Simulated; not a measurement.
# A GaN/AlN heterostructure: alignment and tunnelling, part 4 of 6

Is the second crystal in GaN/AlN a barrier for electrons, for holes, or both? The lead is GaN zinc blende(001) and the layer set into it AlN zinc blende(001), on a common net of side 3.164 Å (-1.7 % and +1.7 % against typed lattice constants near PBE's). Layer spacings come from each crystal relaxed along the normal on that net, and the joins take bond lengths estimated from both crystals. The first steps treat the bulk crystals alone. r2SCAN has lattice constants of its own, so the true strain differs. A measured valence offset exists (0.60 eV, GaN higher) and is compared at the end.

r2SCAN DFT, plane waves, PAW files (the session's first sound run).

So far, slowest decay in the lead, at its filling level (Å⁻¹): step 6 (T(E) of the stack, stack GaN 16 / AlN 2, barrier thickness …) 0.161.

## Step 10: Transmission through the layer, stack GaN 16 / AlN 12, barrier thickness 12.78 Å

Level of this step: r2SCAN DFT, plane waves, PAW files; ballistic transmission by layer matching, the first crystal as both leads.

System of this step: GaN (16) / AlN (12). The cell holds 28 atoms: 14 N, 8 Ga and 6 Al. Its edges and angles: a = 3.164 Å, b = 3.164 Å, c = 30.848 Å, α = 90.0°, β = 90.0°, γ = 90.0°. Regions: 0: GaN, 16 atoms (8 N and 8 Ga); 1: AlN, 12 atoms (6 N and 6 Al). The structure's axis is c.

A thicker layer on the same net, with the same lead.

input.yaml reads:

```yaml
crystal:
  lattice:
    - [3.164, 0.0, 0.0]
    - [0.0, 3.164, 0.0]
    - [0.0, 0.0, 30.8483283551]
  atoms:
    - { symbol: "N", position: [0.5, 0.0, 0.0] }
    - { symbol: Ga, position: [0.5, 0.5, 0.0366509584] }
    - { symbol: "N", position: [0.0, 0.5, 0.0733019168] }
    - { symbol: Ga, position: [0.0, 0.0, 0.1099528752] }
    - { symbol: "N", position: [0.5, 0.0, 0.1466038336] }
    - { symbol: Ga, position: [0.5, 0.5, 0.1832547919] }
    - { symbol: "N", position: [0.0, 0.5, 0.2199057503] }
    - { symbol: Ga, position: [0.0, 0.0, 0.2565567087] }
    - { symbol: "N", position: [0.5, 0.0, 0.2932076671] }
    - { symbol: Ga, position: [0.5, 0.5, 0.3298586255] }
    - { symbol: "N", position: [0.0, 0.5, 0.3665095839] }
    - { symbol: Ga, position: [0.0, 0.0, 0.4031605423] }
    - { symbol: "N", position: [0.5, 0.0, 0.4398115007] }
    - { symbol: Ga, position: [0.5, 0.5, 0.476462459] }
    - { symbol: "N", position: [0.0, 0.5, 0.5131134174] }
    - { symbol: Ga, position: [0.0, 0.0, 0.5497643758] }
    - { symbol: "N", position: [0.5, 0.0, 0.5856166636] }
    - { symbol: Al, position: [0.5, 0.5, 0.6200802873] }
    - { symbol: "N", position: [0.0, 0.5, 0.6545439111] }
    - { symbol: Al, position: [0.0, 0.0, 0.6890075348] }
    - { symbol: "N", position: [0.5, 0.0, 0.7234711586] }
    - { symbol: Al, position: [0.5, 0.5, 0.7579347823] }
    - { symbol: "N", position: [0.0, 0.5, 0.7923984061] }
    - { symbol: Al, position: [0.0, 0.0, 0.8268620299] }
    - { symbol: "N", position: [0.5, 0.0, 0.8613256536] }
    - { symbol: Al, position: [0.5, 0.5, 0.8957892774] }
    - { symbol: "N", position: [0.0, 0.5, 0.9302529011] }
    - { symbol: Al, position: [0.0, 0.0, 0.9647165249] }
kpoints:
  mp_grid: { grid: [8, 8, 1] }
scf:
  occupations: { method: fixed }
  max_iter: 120
hamiltonian:
  xc: r2scan
output:
  eigenvalues: true
  dos: { projected: true, e_range: [-5, 7], de: 0.05 }
  transmission:
    leads: [[7, 9]]
    kpoints: [[0.0, 0.0]]
    e_range: [-1.5, 4.2]
    de: 0.07
  write_potential: true
  write_density: true
  volumetric_format: npy
checkpoint:
  write: b12.run
  compress: false
  write_wavefunctions: false
```

Run with:

```console
> dft run input.yaml --threads 4 --pin off --max-ram 16384MiB --backend cpu --events-out ev --progress --plain --runs-dir out
```

Numbers of over 12 decimals in the logs are rounded to 6 here.

Output:

```text
[...]
Crystal: 28 atoms, lattice volume = 308.819 Å³
Basis set: ecut = 500 eV, 7837 PW (Γ), exchange–correlation on 96×96×900 points (64 copies of the dense FFT grid, shifted against one another)
Bands: 124, of which v1, the nominal top of the filled ones, is band 96 counted from 1 (95 counted from 0)
Symmetry: 4 space group operations
[...]
k-points: 25 of 64
[...]
k-point 24: bands = [... 92 lower, 5.9525, 5.9561, 5.9561, 5.9752, 11.9059, 11.9808, 12.5545, 12.6122, ... 24 higher]
--- Transmission ---
  basis      : 101 plane waves across, 43 finite elements along
  points     : 1, as listed
[...]
channels       : 0.000000e0 a spin
[...]
slowest decay  : 0.1590 /Å at (0.0000, 0.0000)
  junction   : crystal 0 to crystal 0, 10.12 to 38.71 Å
    transmission   : 0.000000e0 a spin
[...]
[key lines of the parts left out:]
SCF converged after 8 iterations
Free energy (F): -38981.466756 eV
Fermi energy:    8.640085 eV
```

Wall time 62 s (4 threads of Arm Neoverse V2, shared host); peak memory 2.1 GiB.

At the listed wavevectors the lead's channels close after +0.04 eV and open again at +2.28 eV (grid energies). At +2.48 eV, 0.2 eV over the upper of these grid energies, the mean transmission is 0.0035, and at -0.16 eV it is 0.013. In the worse lead the potential repeats within 1.1 meV, which the program lets pass.

## Step 11: The series together

Times are for 4 threads of Arm Neoverse V2, shared host. Results by setting:

```
no.  barrier thickness (Å)  potential step in the lower lead (meV)  time  memory (GiB)
  1                   2.15                                     1.4  35 s           1.4
  2                   4.28                                     1.5  32 s           1.4
  3                   8.53                                     1.3  43 s           1.7
  4                  10.66                                     1.3  70 s           2.1
  5                  12.78                                     1.1  62 s           2.1
```

The runs together. The transmission, mean over the listed wavevectors by energy, zero at the highest filled level on the SCF mesh:

```
energy (eV)   2.15    4.28     8.53    10.66    12.78
    -1.5000   2.17    1.88     2.38     2.16     2.54
    -1.3600   2.14    1.64     2.59     2.19     2.01
    -1.2900   2.12    1.53     2.19     2.51     2.00
    -1.2200   2.10    1.42     1.51     2.35     2.43
    -1.0100   2.02    1.16    0.513    0.410    0.368
    -0.7300   1.89   0.903    0.249    0.151   0.0960
    -0.5200   1.75   0.753    0.172   0.0885   0.0461
    -0.2400   1.40   0.548   0.0988   0.0420   0.0179
    -0.0300  0.694   0.236   0.0308   0.0115  0.00435
     0.2500      0       0        0        0        0
     0.5300      0       0        0        0        0
     0.7400      0       0        0        0        0
     1.0200      0       0        0        0        0
     1.2300      0       0        0        0        0
     1.5100      0       0        0        0        0
     1.7200      0       0        0        0        0
     2.0000      0       0        0        0        0
     2.2800  0.225  0.0290  0.00167   4.7e-4   1.6e-4
     2.4900  0.663   0.267   0.0318  0.00997  0.00368
     2.7700  0.788   0.433   0.0754   0.0257   0.0112
     2.9800  0.827   0.513    0.117   0.0405   0.0241
     3.2600  0.853   0.594    0.607    0.113   0.0398
     3.4000  0.857   0.627    0.217    0.138   0.0661
     3.4700  0.856   0.643    0.247    0.159   0.0843
     3.7500  0.350   0.699    0.380    0.301    0.262
     4.0300   1.60    1.27     1.50     1.11     1.27
```

## Step 12: Aligning the bands

This step: Band offsets by the line-up of averaged potentials, r2SCAN DFT, plane waves, PAW files.

The middles of both crystals in the thickest stack are taken as bulk-like. The averaged potential there ties each bulk run's band edges to one scale.

align.yaml reads:

```yaml
offset:
  left: { bulk: { run: GaN.run }, window: [6.206, 10.729], period: 2.2612 }
  right: { bulk: { run: AlN.run }, window: [21.799, 26.052], period: 2.1263 }
  interface: { run: b12.run, axis: 3 }
```

Run with:

```console
> dft align-bands align.yaml -- --threads 4 --pin off
```

Output:

```text
valence offset -0.913 eV, conduction offset +0.563 eV (right less left)
  left: levels by r2scan on the potential of r2scan; from 6.21 to 10.73 Å its average varies by 0.0019 eV and climbs by -0.0019; the bulk's density to 0.00 %
  right: levels by r2scan on the potential of r2scan; from 21.80 to 26.05 Å its average varies by 0.0023 eV and climbs by -0.0023; the bulk's density to 0.00 %
  line-up -0.0189 eV
```

Run time: 0.07 s. Hardware: 4 threads.

This step gave:

```
valence-band offset                            : -0.9134 eV
conduction-band offset                         : 0.5628 eV
line-up of the mean potentials                 : -0.01889 eV
climb of the potential across the left window  : -0.001926 eV
climb of the potential across the right window : -0.002275 eV
```

The valence offset is -0.91 eV. Inside the windows the averaged potential varies by 0.0023 eV at most, within the program's limit of 0.03 eV. By hand: the valence edge lies +4.224 eV from the mean potential in the first crystal and +3.329 eV in the second, and the means differ by -0.019 eV across the join, so the offset is (+3.329) − (+4.224) + (-0.019) = -0.913 eV.

## Step 13: The alignment as a diagram

This step: Band alignment, r2SCAN DFT, plane waves, PAW files.

No new run: the edges on one scale.

The band alignment (eV, zero at the valence edge of the left side):

```
              conduction bottom  valence top
GaN (r2SCAN)               2.18         0.00
AlN (r2SCAN)               2.75        -0.91
```

## Step 14: Relaxing the interfaces

This step: r2SCAN DFT, plane waves, PAW files.

The stack is relaxed at a fixed cell, since the spacings at the joins were only estimated. The total length stays as laid. The atoms in the middle of the lead are held.

input.yaml: that of step 10 with these lines changed.

```diff
@@ -42,15 +42,7 @@
 output:
-  eigenvalues: true
-  dos: { projected: true, e_range: [-5, 7], de: 0.05 }
-  transmission:
-    leads: [[7, 9]]
-    kpoints: [[0.0, 0.0]]
-    e_range: [-1.5, 4.2]
-    de: 0.07
-  write_potential: true
-  write_density: true
-  volumetric_format: npy
-checkpoint:
-  write: b12.run
-  compress: false
-  write_wavefunctions: false
+  eigenvalues: false
+  forces: true
+relax:
+  f_tol: 0.03
+  max_steps: 40
+  constraints: [{ sites: [2, 3, 4, 5, 6, 7, 8, 9, 10, 11, 12, 13] }]
```

Run with:

```console
> dft run input.yaml --threads 4 --pin off --max-ram 16384MiB --backend cpu --events-out ev --progress --plain --runs-dir out
```

Output:

```text
settings of this run that can trade accuracy for cost: output.eigenvalues: false. Do not mix this run's numbers with those of runs without the same settings; the input reference describes each key
[...]
Crystal: 28 atoms, lattice volume = 308.819 Å³
Basis set: ecut = 500 eV, 7837 PW (Γ), exchange–correlation on 96×96×900 points (64 copies of the dense FFT grid, shifted against one another)
Bands: 124, of which v1, the nominal top of the filled ones, is band 96 counted from 1 (95 counted from 0)
Symmetry: 4 space group operations
[...]
k-points: 25 of 64
[...]
SCF iter   1: F=—  HF=-38980.812237 eV  |F-HF|=—  |Δ(HF+E_count)|=         —  Δρ=1.05e-2  dr2=2.19e-1  dr2_τ=1.65e0  ethr=1.77e-3  ⟨swp⟩=4.8  Hψ=10430  notcnv=0  defer=633
[...]
SCF iter   6: F=-38981.466753 eV  HF=-38981.466757 eV  |F-HF|=3.88e-6  |Δ(HF+E_count)|=   2.18e-5  Δρ=4.41e-5  dr2=6.84e-6  dr2_τ=8.39e-7  ethr=1.17e-8  ⟨swp⟩=4.0  Hψ=9070  notcnv=0
SCF 1 converged in 6 iterations: F = -38981.466753 eV  dr2 = 6.84e-6
[...]
relax step   1: F+E_penalty+E_count = -38981.46675266 eV  Δ(F+E_penalty+E_count) = +0.000e0 eV  max|allowed force component| = 6.366e-1 eV/Å  Δτ_max = 0.0000 Å  (6 SCF iters, dr2 threshold 2.25e-5 eV, accepted)
[...]
SCF iter   4: F=-38981.484168 eV  HF=-38981.484170 eV  |F-HF|=1.24e-6  |Δ(HF+E_count)|=   1.67e-5  Δρ=8.34e-5  dr2=1.55e-5  dr2_τ=1.52e-6  ethr=1.32e-8  ⟨swp⟩=2.4  Hψ=10673  notcnv=0
SCF 2 converged in 4 iterations: F = -38981.484168 eV  dr2 = 1.55e-5
relax step   2: F+E_penalty+E_count = -38981.48416829 eV  Δ(F+E_penalty+E_count) = -1.742e-2 eV  max|allowed force component| = 2.787e-1 eV/Å  Δτ_max = 0.0230 Å  (4 SCF iters, dr2 threshold 2.53e-5 eV, accepted)
SCF iter   1: F=—  HF=-38981.488669 eV  |F-HF|=—  |Δ(HF+E_count)|=         —  Δρ=9.48e-4  dr2=3.79e-3  dr2_τ=1.52e-2  ethr=1.64e-5  ⟨swp⟩=3.6  Hψ=5920  notcnv=0  defer=550
[...]
SCF iter   5: F=-38981.487846 eV  HF=-38981.487847 eV  |F-HF|=1.94e-7  |Δ(HF+E_count)|=   2.56e-6  Δρ=1.68e-5  dr2=8.33e-7  dr2_τ=9.20e-8  ethr=2.53e-9  ⟨swp⟩=4.0  Hψ=9833  notcnv=0
SCF 3 converged in 5 iterations: F = -38981.487846 eV  dr2 = 8.33e-7
relax step   3: F+E_penalty+E_count = -38981.48784635 eV  Δ(F+E_penalty+E_count) = -3.678e-3 eV  max|allowed force component| = 5.798e-3 eV/Å  Δτ_max = 0.0154 Å  (5 SCF iters, dr2 threshold 4.85e-6 eV, accepted)
[...]
SCF iter   3: F=-38981.487847 eV  HF=-38981.487847 eV  |F-HF|=3.53e-8  |Δ(HF+E_count)|=   1.18e-7  Δρ=4.57e-6  dr2=5.83e-8  dr2_τ=2.42e-9  ethr=5.21e-11  ⟨swp⟩=3.9  Hψ=8254  notcnv=0
SCF 4 converged in 3 iterations: F = -38981.487847 eV  dr2 = 5.83e-8
relax step   4: F+E_penalty+E_count = -38981.48784674 eV  Δ(F+E_penalty+E_count) = -3.946e-7 eV  max|allowed force component| = 6.003e-3 eV/Å  Δτ_max = 0.0000 Å  (3 SCF iters, accepted)
[...]
SCF iter   2: F=-38981.487847 eV  HF=-38981.487847 eV  |F-HF|=1.75e-8  |Δ(HF+E_count)|=   2.77e-8  Δρ=2.92e-6  dr2=2.40e-8  dr2_τ=6.70e-10  ethr=3.03e-11  ⟨swp⟩=3.1  Hψ=7988  notcnv=0
SCF 5 converged in 2 iterations: F = -38981.487847 eV  dr2 = 2.40e-8
SCF converged after 2 iterations
Free energy (F): -38981.487847 eV
[...]
Internal energy: -38981.487847 eV  (E = F + TS)
E sigma→0 (E₀):  -38981.487847 eV
Fermi energy:    8.547046 eV
[...]
--- Forces (eV/Å), atoms counted from 1 ---
  atom   1  N      0.00000000     0.00000000     0.00094733
  atom   2  Ga     0.00000000     0.00000000    -0.00451537
  atom   3  N      0.00000000     0.00000000    -0.00347757
  atom   4  Ga     0.00000000     0.00000000    -0.00373543
  atom   5  N      0.00000000     0.00000000    -0.00126124
  atom   6  Ga     0.00000000     0.00000000     0.00012510
  atom   7  N      0.00000000     0.00000000     0.00005753
  atom   8  Ga     0.00000000     0.00000000    -0.00013315
  atom   9  N      0.00000000     0.00000000     0.00026239
  atom  10  Ga     0.00000000     0.00000000    -0.00037944
  atom  11  N      0.00000000     0.00000000     0.00046663
  atom  12  Ga     0.00000000     0.00000000    -0.00063049
  atom  13  N      0.00000000     0.00000000     0.00172716
  atom  14  Ga     0.00000000     0.00000000     0.00061223
  atom  15  N      0.00000000     0.00000000     0.00017323
  atom  16  Ga     0.00000000     0.00000000    -0.00189260
  atom  17  N      0.00000000     0.00000000    -0.00062551
  atom  18  Al     0.00000000     0.00000000     0.00603515
  atom  19  N      0.00000000     0.00000000    -0.00158476
  atom  20  Al     0.00000000     0.00000000     0.00037635
  atom  21  N      0.00000000     0.00000000    -0.00025018
  atom  22  Al     0.00000000     0.00000000     0.00179792
  atom  23  N      0.00000000     0.00000000    -0.00052245
  atom  24  Al     0.00000000     0.00000000     0.00168997
  atom  25  N      0.00000000     0.00000000    -0.00035929
  atom  26  Al     0.00000000     0.00000000     0.00013714
  atom  27  N      0.00000000     0.00000000    -0.00018355
  atom  28  Al     0.00000000     0.00000000     0.00519601
  max |Σ_I F_I| component: 5.31e-5 eV/Å
--- Relaxed structure (4 steps of the walk, 4 accepted, 0 SCFs on fresh bases) ---
  F+E_penalty+E_count = -38981.48784674 eV   max|allowed force component| = 6.003e-3 eV/Å
  atoms:
    - { symbol: N, position: [0.5, 0.0, -0.000489283] }
    - { symbol: Ga, position: [0.5, 0.5, 0.036566] }
    - { symbol: N, position: [0.0, 0.5, 0.0733019168] }
    - { symbol: Ga, position: [0.0, 0.0, 0.1099528752] }
    - { symbol: N, position: [0.5, 0.0, 0.1466038336] }
    - { symbol: Ga, position: [0.5, 0.5, 0.1832547919] }
    - { symbol: N, position: [0.0, 0.5, 0.2199057503] }
    - { symbol: Ga, position: [0.0, 0.0, 0.2565567087] }
    - { symbol: N, position: [0.5, 0.0, 0.2932076671] }
    - { symbol: Ga, position: [0.5, 0.5, 0.3298586255] }
    - { symbol: N, position: [0.0, 0.5, 0.366510] }
    - { symbol: Ga, position: [0.0, 0.0, 0.4031605423] }
    - { symbol: N, position: [0.5, 0.0, 0.439812] }
    - { symbol: Ga, position: [0.5, 0.5, 0.476462] }
    - { symbol: N, position: [0.0, 0.5, 0.513109] }
    - { symbol: Ga, position: [0.0, 0.0, 0.549831] }
    - { symbol: N, position: [0.5, 0.0, 0.586862] }
    - { symbol: Al, position: [0.5, 0.5, 0.620868] }
    - { symbol: N, position: [0.0, 0.5, 0.655270] }
    - { symbol: Al, position: [0.0, 0.0, 0.689740] }
    - { symbol: N, position: [0.5, 0.0, 0.724214] }
    - { symbol: Al, position: [0.5, 0.5, 0.758686] }
    - { symbol: N, position: [0.0, 0.5, 0.793164] }
    - { symbol: Al, position: [0.0, 0.0, 0.827639] }
    - { symbol: N, position: [0.5, 0.0, 0.862118] }
    - { symbol: Al, position: [0.5, 0.5, 0.896597] }
    - { symbol: N, position: [0.0, 0.5, 0.931074] }
    - { symbol: Al, position: [0.0, 0.0, 0.965479] }
[...]
```

It took 1.9 min on 4 threads; peak memory 2 GiB; 7.4 min of CPU time.

The steps of the relaxation:

```
step  energy less that of the first step (eV)  largest force component (eV/Å)
   1                                   0.0000                          0.6366
   2                                  -0.0174                          0.2787
   3                                  -0.0211                          0.0058
   4                                  -0.0211                          0.0060
```

Forces are held to the 4 operations that the run works with; a distortion that breaks them can't arise in this run.

The atoms that moved most (Å):

```
atom     dx     dy     dz  length
 N17  0.000  0.000  0.038   0.038
 N27  0.000  0.000  0.025   0.025
Al26  0.000  0.000  0.025   0.025
 N25  0.000  0.000  0.024   0.024
Al18  0.000  0.000  0.024   0.024
Al24  0.000  0.000  0.024   0.024
 N23  0.000  0.000  0.024   0.024
Al28  0.000  0.000  0.024   0.024
```

The relaxed structure:

```xyz
28
Lattice="3.1640 0.0000 0.0000 0.0000 3.1640 0.0000 0.0000 0.0000 30.8483" Properties=species:S:1:pos:R:3 pbc="T T T"
N     1.5820    0.0000   -0.0151
Ga    1.5820    1.5820    1.1280
N     0.0000    1.5820    2.2612
Ga    0.0000    0.0000    3.3919
N     1.5820    0.0000    4.5225
Ga    1.5820    1.5820    5.6531
N     0.0000    1.5820    6.7837
Ga    0.0000    0.0000    7.9143
N     1.5820    0.0000    9.0450
Ga    1.5820    1.5820   10.1756
N     0.0000    1.5820   11.3062
Ga    0.0000    0.0000   12.4368
N     1.5820    0.0000   13.5674
Ga    1.5820    1.5820   14.6981
N     0.0000    1.5820   15.8286
Ga    0.0000    0.0000   16.9614
N     1.5820    0.0000   18.1037
Al    1.5820    1.5820   19.1527
N     0.0000    1.5820   20.2140
Al    0.0000    0.0000   21.2773
N     1.5820    0.0000   22.3408
Al    1.5820    1.5820   23.4042
N     0.0000    1.5820   24.4678
Al    0.0000    0.0000   25.5313
N     1.5820    0.0000   26.5949
Al    1.5820    1.5820   27.6585
N     0.0000    1.5820   28.7221
Al    0.0000    0.0000   29.7834
```

This step gave:

```yaml
free_energy: -38981.4878 eV
fermi_energy: 8.547 eV
```

The largest force component on a free atom ends at 0.0060 eV/Å.

(Continued in part 5 of 6.)

[Logs are printed without paths, hosts, clocks, repeated set-up lines and the standing remarks that a program may print on its own settings, such as how far it seeks lower states.]

[Hosts, paths, dates, database ids (printed as entryN), source tags and the programs' standing remarks are cut or masked in the printed files.]
